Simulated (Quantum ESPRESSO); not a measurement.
Records of electronic-structure calculations.

```xyz
8
Lattice="2.687 0.000 0.000 1.344 2.327 0.000 0.000 0.000 30.358" Properties=species:S:1:pos:R:3 subject="Work function and surface energy of Rh(111) against thickness" method="plane-wave DFT, PBE, GBRV ultrasoft pseudopotentials (and 1 further level or step)" program="Quantum ESPRESSO 7.5" settings_of_one_run="cutoff 40 Ry, smearing, Marzari-Vanderbilt smearing, smearing width 0.02 Ry, SCF threshold 1.00e-7, metal on, maxstep 100, builder fcc111, a 3.8, (3, 4, 5, 6, 7, 8) layers, vacuum 7.5, k 12, k2 12, gbrv-pbe-1.5 potentials, 12×12×1 k-mesh, assume isolated esm, esm bc bc1" cost="2 runs, 26 min in all on 4 MPI ranks of Arm Neoverse V2, shared host (the runs of this entry)" notes="The slabs are cut from the bulk at the tabulated lattice constant and not relaxed; the surface energy comes from a straight line through the energies of all but the thinnest slab." work_function_of_the_thickest_slab_pbe_gbrv_ultrasoft="5.18 eV" unrelaxed_surface_energy_pbe_gbrv_ultrasoft="2.02 J/m²" work_function_of_the_thickest_slab_pbe_sg15_norm_conserving="5.17 eV" unrelaxed_surface_energy_pbe_sg15_norm_conserving="2.01 J/m²"
Rh    2.687    1.551    7.500
Rh    0.000    0.000    9.694
Rh    1.344    0.776   11.888
Rh    2.687    1.551   14.082
Rh    0.000    0.000   16.276
Rh    1.344    0.776   18.470
Rh    2.687    1.551   20.664
Rh    0.000    0.000   22.858
```

[Logs are printed without paths, hosts, clocks, repeated set-up lines and the standing remarks that a program may print on its own settings, such as how far it seeks lower states.]

[Hosts, paths, dates, database ids (printed as entryN), source tags and the programs' standing remarks are cut or masked in the printed files.]

[Maps of the electrostatic potential energy from the unnamed code leave out the sawtooth potential of an applied field or a dipole correction, so their vacuum need not be flat; planar profiles and work functions include it.]
